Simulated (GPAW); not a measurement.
# 1T-ZrSSe monolayer in an electric field, part 2 of 2

Aim: the dipole that a field along the normal induces in 1T-ZrSSe monolayer.

GPAW 26.7.0; GPAW, PAW setups; layer in a repeated cell with vacuum, relaxation of atoms and in-plane cell (the session's first sound run).

So far. Step 9 (In a field): The dipole is now 0.0693 e Å, against 0.0031 in the run without a field.

### Step 10. Field on

run.py reads:

```python
import json
import numpy as np
from ase import Atoms
from gpaw import GPAW, PW
from gpaw.external import ConstantElectricField

slab = Atoms(
    ['Se', 'Zr', 'S'],
    positions=[
        [1.86835, 1.07870, 8.00000],
        [-0.00000, -0.00000, 9.63753],
        [0.00000, 2.15739, 11.02499]],
    cell=[[3.73671, 0.0, 0.0], [-1.86835, 3.23609, 0.0], [0.0, 0.0, 19.025]],
    pbc=[True, True, False])

slab.calc = GPAW(mode=PW(400), xc='PBE', kpts={'size': (9, 9, 1), 'gamma': True},
                 occupations={'name': 'fermi-dirac', 'width': 0.05}, nbands='160%',
                 convergence={'density': 1e-05}, maxiter=200,
                 poissonsolver={'dipolelayer': 'xy'},
                 external=ConstantElectricField(0.3, [0, 0, 1]),
                 symmetry={'tolerance': 1e-3}, txt='slab.txt')
result = {}
energy = slab.get_potential_energy()
fermi = slab.calc.get_fermi_level()
v = slab.calc.get_electrostatic_potential().mean((0, 1)) - fermi
n = slab.calc.get_pseudo_density().mean((0, 1))
L = slab.cell[2, 2]
z = np.arange(len(v)) * L / len(v)
low, high = slab.positions[:, 2].min(), slab.positions[:, 2].max()
below, above = np.interp([low - 5.8, high + 5.8], z, v)
slopes = [np.interp(x, z, np.gradient(v, z)) for x in (low - 5.8, high + 5.8)]
eps = np.array([[slab.calc.get_eigenvalues(k, s) for k in range(len(slab.calc.get_ibz_k_points()))]
                for s in range(slab.calc.get_number_of_spins())]) - fermi
top, bottom = eps[eps < 0].max(), eps[eps > 0].min()
dipole = slab.get_dipole_moment()[2]
print(f'energy {energy:.4f} eV, Fermi level {fermi:.4f} eV, dipole {dipole:.5f} e A')
print(f'potential 5.8 A off the faces, from the Fermi level: lower {below:.4f} eV, upper {above:.4f} eV')
print(f'slope of the potential there: lower {slopes[0]:.5f}, upper {slopes[1]:.5f} eV/A')
print(f'nearest levels on the mesh: {top:.4f} and {bottom:.4f} eV')
print('magnetic moment', round(slab.get_magnetic_moment(), 3))
result.update(energy=energy, fermi=fermi, dipole=dipole, below=below, above=above, slopes=slopes, edges=[top, bottom],
              z=z.tolist(), v=v.tolist(), n=n.tolist(), positions=slab.positions.tolist(),
              forces=slab.get_forces(apply_constraint=False).tolist(), moments=slab.get_magnetic_moments().tolist())
json.dump(result, open('result.json', 'w'))
```

Started as:

```bash
$ OMP_NUM_THREADS=1 OPENBLAS_NUM_THREADS=1 python run.py
```

Run time: 2.5 min. Hardware: 1 thread of Arm Neoverse V1, shared host; peak memory 0.28 GiB.

Electrostatic potential energy of an electron (without an applied field's), less the Fermi level, planar mean against z:

z (Å), electrostatic potential energy of an electron (without an applied field's), less the Fermi level, planar mean (eV) and a bar from the least value:
```
        0        5.5 #############################
        1        6.3 ##############################
        2        6.3 ##############################
        3        6.3 ##############################
        4        6.3 ##############################
        5        6.3 ##############################
        6        6.2 ##############################
        7        4.1 ###########################
        8      -14.3 
        9       -6.3 ############
       10      -12.1 ###
       11      -13.8 #
       12        3.0 #########################
       13        4.7 ############################
       14        4.8 ############################
       15        4.8 ############################
       16        4.8 ############################
       17        4.8 ############################
       18        4.8 ############################
```

The dipole is now 0.103 e Å, against 0.0031 in the run without a field.

### Step 11. The series

The members are put on one axis.

This step: induced dipole against applied field (GPAW 26.7.0).

Dipole along the normal against field:

```csv
field (V/Å),dipole along the normal (e·Å)
-0.200,-0.0632
-0.100,-0.0301
-0.050,-0.0135
0.000,0.00313
0.050,0.0196
0.100,0.0362
0.200,0.0693
0.300,0.103
```

### Step 12. A changed run

One more run, with changed settings.

This step: GPAW, PAW setups; slab in vacuum (GPAW 26.7.0).

run.py, as its differences from that of step 10:

```diff
@@ -4,3 +4,2 @@
 from gpaw import GPAW, PW
-from gpaw.external import ConstantElectricField
 
@@ -16,6 +15,5 @@
 slab.calc = GPAW(mode=PW(400), xc='PBE', kpts={'size': (9, 9, 1), 'gamma': True},
-                 occupations={'name': 'fermi-dirac', 'width': 0.05}, nbands='160%',
-                 convergence={'density': 1e-05}, maxiter=200,
+                 occupations={'name': 'fermi-dirac', 'width': 2.0}, nbands='160%',
+                 convergence={'density': 1e-05}, maxiter=75,
                  poissonsolver={'dipolelayer': 'xy'},
-                 external=ConstantElectricField(0.3, [0, 0, 1]),
                  symmetry={'tolerance': 1e-3}, txt='slab.txt')
```

Run time: 2 min. Hardware: 1 thread; peak memory 0.19 GiB.

The run finished. A setting was moved off its sound value on purpose, so it serves as a test and not as the result.

The fault put into the input: a smearing of electronvolts (width = 2.0).

The two runs compared:

```csv
quantity,this run,sound run,difference
dipole along the normal (e·Å),-0.0033467,0.0031294,-0.00648
```

### Step 13. Outcome

| Property | Result |
| --- | --- |
| work function, upper and lower face (Fermi level placed in the gap by the smearing) | 5.498 and 5.544 eV |
| ionisation energy from the upper face (highest filled level on the mesh) | 5.84 eV |
| electron affinity from the upper face (lowest empty Kohn-Sham level on the mesh) | 5.09 eV |
| dipole along the normal | 0.00313 e Å |
| induced dipole per field | 0.331 e Å per V/Å |
| out-of-plane polarisability per area, α/(ε0 A) | 4.96 Å |

The field induces 0.331 e Å per V/Å, a polarisable thickness α/(ε0 A) of 4.96 Å beside 3.02 Å between the outermost nuclei. A perfect conductor would give the distance between its two image planes; a dielectric of thickness t gives t(1 - 1/ε). The levels nearest the Fermi level on the mesh lie 0.751 eV apart, so the slab is gapped there: the smearing puts the Fermi level inside the gap, and from either face the ionisation energy is the work function plus 0.35 eV. Both are Kohn-Sham levels on the mesh, and semilocal gaps are too small, so the affinity tends to come out too large and the ionisation energy too small. The induced dipole is linear in the field over this range. The layer's cell and atoms come from the relaxation; spin-orbit coupling and temperature are left out.

[Logs are printed without paths, hosts, clocks, repeated set-up lines and the standing remarks that a program may print on its own settings, such as how far it seeks lower states.]

[Hosts, paths, dates, database ids (printed as entryN), source tags and the programs' standing remarks are cut or masked in the printed files.]
